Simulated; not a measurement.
# KTiS2 in the alpha-NaFeO2 structure: trends of the computed U, part 2 of 2

Linear response gives U from how a shell's filling answers a small shift of its potential. The runs below do this for KTiS2 in the alpha-NaFeO2 structure.

functionals named at each step; plane waves, U on orthogonalised atomic orbitals unless named otherwise, collinear spin, no spin–orbit coupling.

So far, computed U (eV): step 3 (PBE, q-mesh 2×2×2) 4.60; step 10 (PBE, q-mesh 2×2×2, from U = 6 eV) 3.84; step 11 (PBE, q-mesh 2×2×2, isotropic strain to volume × 0.92) 4.52; step 12 (PBE, q-mesh 2×2×2, isotropic strain to volume × 1.08) 4.68; step 13 (PBE, q-mesh 2×2×2, isotropic strain to volume × 1.04) 4.63.

### 14. PBE, q-mesh 2×2×2, isotropic strain to volume × 0.96

The cell differs from that of the last finished run.

input.yaml reads:

```yaml
crystal:
  lattice:
    - [1.7749111805, 1.0247454475, 6.8521045586]
    - [-1.7749111805, 1.0247454475, 6.8521045586]
    - [0.0, -2.0494908951, 6.8521045586]
  atoms:
    - { symbol: K, position: [0.0, 0.0, 0.0] }
    - { symbol: Ti, position: [0.5, 0.5, 0.5], spin: 0.9 }
    - { symbol: S, position: [0.231424839, 0.231424839, 0.231424839] }
    - { symbol: S, position: [0.768575161, 0.768575161, 0.768575161] }
magnetization:
  spin_polarized: true
kpoints:
  mp_grid: { grid: [6, 6, 6] }
hamiltonian:
  xc: pbe
  hubbard:
    sites: [{ species: Ti, l: d, u_eff: linear-response }]
    projectors: ortho-atomic
    lr: { qmesh: [2, 2, 2] }
scf:
  occupations: { method: fermi_dirac, width: 0.05 }
output:
  eigenvalues: true
```

The run is started by

```sh
$ dft run input.yaml --threads 4 --pin off --max-ram 8192MiB --backend cpu --events-out ev --progress --plain --runs-dir out
```

Wall time 59 s (4 threads of Arm Neoverse V1, shared host); peak memory 0.79 GiB.

The response of each shell:

```
site  electrons  χ₀ (1/eV)  χ (1/eV)  U (eV)
 Ti2      2.829     -1.646   -0.1929    4.56
```

For Ti2 the on-site elements alone give 1/χ₀ − 1/χ = 4.58 eV, the inverses of the full matrices 4.46 eV, and the program reports 4.56 eV, after an interpolation towards a dense mesh that it makes on unshifted meshes and on single cells of several shells. The state, moments and gap printed next belong to the closing SCF at this U.

This step gave:

```
magnetization  : 1 μB
final state    : ferromagnetic
largest moment : 0.817 μB
```

U on Ti is 4.56 eV here against 4.63 eV (-1 %) in the run that differs in the volume alone (PBE, q-mesh 2×2×2, isotropic strain to volume × 1.04), at 0.92 times its CPU time.

The run warns that the state on which the response was measured is in doubt.

### 15. PBE, q-mesh 2×2×2, no spin

The response belongs to the state on which it is measured, so another spin state can give another U.

input.yaml, the sections that differ from step 14:

```yaml
crystal:
  lattice:
    - [1.799228054, 1.038784801, 6.94598067]
    - [-1.799228054, 1.038784801, 6.94598067]
    - [0.0, -2.077569602, 6.94598067]
  atoms:
    - { symbol: K, position: [0.0, 0.0, 0.0] }
    - { symbol: Ti, position: [0.5, 0.5, 0.5] }
    - { symbol: S, position: [0.231424839, 0.231424839, 0.231424839] }
    - { symbol: S, position: [0.768575161, 0.768575161, 0.768575161] }
magnetization:
  spin_polarized: false
# kpoints, hamiltonian, scf, output: as in step 14
```

Run time: 24 s. Hardware: 4 threads; peak memory 0.57 GiB.

The response of each shell:

```
site  electrons  χ₀ (1/eV)  χ (1/eV)  U (eV)
 Ti2      2.792     -1.761   -0.1891    4.70
```

For Ti2 the on-site elements alone give 1/χ₀ − 1/χ = 4.72 eV, the inverses of the full matrices 4.58 eV, and the program reports 4.70 eV, after an interpolation towards a dense mesh that it makes on unshifted meshes and on single cells of several shells. The state, moments and gap printed next belong to the closing SCF at this U.

This step gave:

```yaml
magnetization: 0 μB
final_state: non-magnetic
```

U on Ti is 4.70 eV here against 4.60 eV (+2 %) in the run that differs in the spin state alone (PBE, q-mesh 2×2×2), at 0.35 times its CPU time.

Spin is switched off in this run, so a non-magnetic state is imposed, not found.

### 16. PBE, q-mesh 2×2×2, from U = 3 eV

input.yaml reads:

```yaml
crystal:
  lattice:
    - [1.799228054, 1.038784801, 6.94598067]
    - [-1.799228054, 1.038784801, 6.94598067]
    - [0.0, -2.077569602, 6.94598067]
  atoms:
    - { symbol: K, position: [0.0, 0.0, 0.0] }
    - { symbol: Ti, position: [0.5, 0.5, 0.5], spin: 0.9 }
    - { symbol: S, position: [0.231424839, 0.231424839, 0.231424839] }
    - { symbol: S, position: [0.768575161, 0.768575161, 0.768575161] }
magnetization:
  spin_polarized: true
kpoints:
  mp_grid: { grid: [6, 6, 6] }
hamiltonian:
  xc: pbe
  hubbard:
    sites: [{ species: Ti, l: d, u_eff: linear-response, starting_u: 3.0 }]
    projectors: ortho-atomic
    lr: { qmesh: [2, 2, 2] }
scf:
  occupations: { method: fermi_dirac, width: 0.05 }
output:
  eigenvalues: true
```

Wall time 54 s (4 threads); peak memory 0.8 GiB.

Bare and screened response, and U:

```
site  electrons  χ₀ (1/eV)  χ (1/eV)  U (eV)
 Ti2      2.593    -0.4245   -0.1576    3.98
```

For Ti2 the on-site elements alone give 1/χ₀ − 1/χ = 3.99 eV, the inverses of the full matrices 3.98 eV, and the program reports 3.98 eV. The state, moments and gap printed next belong to the closing SCF at this U.

Read from the output:

- magnetization: 1 μB
- final state: ferromagnetic
- largest moment: 0.827 μB

U on Ti is 3.98 eV here against 3.84 eV (+4 %) in the run that differs in the starting U alone (PBE, q-mesh 2×2×2, from U = 6 eV), at 1.1 times its CPU time.

### 17. All values together

```
                                                 run  k-mesh  state of the response  U(Ti) (eV)  largest moment at that U (μB)  CPU time
                                   PBE, q-mesh 2×2×2   6×6×6           chosen order        4.60                           0.84   4.4 min
                                PBEsol, q-mesh 2×2×2   6×6×6           chosen order        4.60                           0.83   4.3 min
       PBE, q-mesh 2×2×2, 0.25 holes a magnetic atom   6×6×6           chosen order        4.69                           0.75   7.3 min
   PBE, q-mesh 2×2×2, 0.25 electrons a magnetic atom   6×6×6           chosen order        4.58                           0.99     7 min
                  PBE, q-mesh 2×2×2, from U = 1.5 eV   6×6×6           chosen order        4.31                           0.83   3.8 min
                                   LDA, q-mesh 2×2×2   6×6×6           chosen order        4.66                           0.83   4.2 min
                  PBE, q-mesh 2×2×2, from U = 4.5 eV   6×6×6           chosen order        3.89                           0.82   3.2 min
                    PBE, q-mesh 2×2×2, from U = 6 eV   6×6×6           chosen order        3.84                           0.82   3.2 min
PBE, q-mesh 2×2×2, isotropic strain to volume × 0.92   6×6×6           chosen order        4.52                           0.80   3.5 min
PBE, q-mesh 2×2×2, isotropic strain to volume × 1.08   6×6×6           chosen order        4.68                           0.88   4.2 min
PBE, q-mesh 2×2×2, isotropic strain to volume × 1.04   6×6×6           chosen order        4.63                           0.86   4.2 min
PBE, q-mesh 2×2×2, isotropic strain to volume × 0.96   6×6×6           chosen order        4.56                           0.82   3.8 min
                          PBE, q-mesh 2×2×2, no spin   6×6×6      spin switched off        4.70                              -      92 s
                    PBE, q-mesh 2×2×2, from U = 3 eV   6×6×6           chosen order        3.98                           0.83   3.5 min
```

### 18. Results

```json
{
 "range of U(Ti) over these recipes": "3.84 to 4.70 eV"
}
```

What this shows: Linear response puts U for Ti in KTiS2 in the alpha-NaFeO2 structure at 4.6 eV (PBE, q-mesh 2×2×2), and the recipes tried spread from 3.8 to 4.7 eV. U moves by 0.0096 eV for each per cent of volume on average. U out against U in: 4.31 at 1.5, 3.98 at 3, 3.89 at 4.5 and 3.84 at 6 eV; the two meet near 3.9 eV. The magnetic states on which the responses were measured: chosen order and spin switched off; 2 starts finished among the 2 run to choose the order. The cell was built from a prototype and relaxed; a distortion that needs a larger cell, or another structure that the compound may prefer, is not captured.

[Logs and program files are shortened in this print: banners, set-up blocks, solver, clock and traceback lines can be left out without a mark of their own.]

[Logs are printed without paths, hosts, clocks, repeated set-up lines and the standing remarks that a program may print on its own settings, such as how far it seeks lower states.]

[Hosts, paths, dates, database ids (printed as entryN), source tags and the programs' standing remarks are cut or masked in the printed files.]

[Where a cell is said to come from a database of computed structures, the database is the Materials Project.]
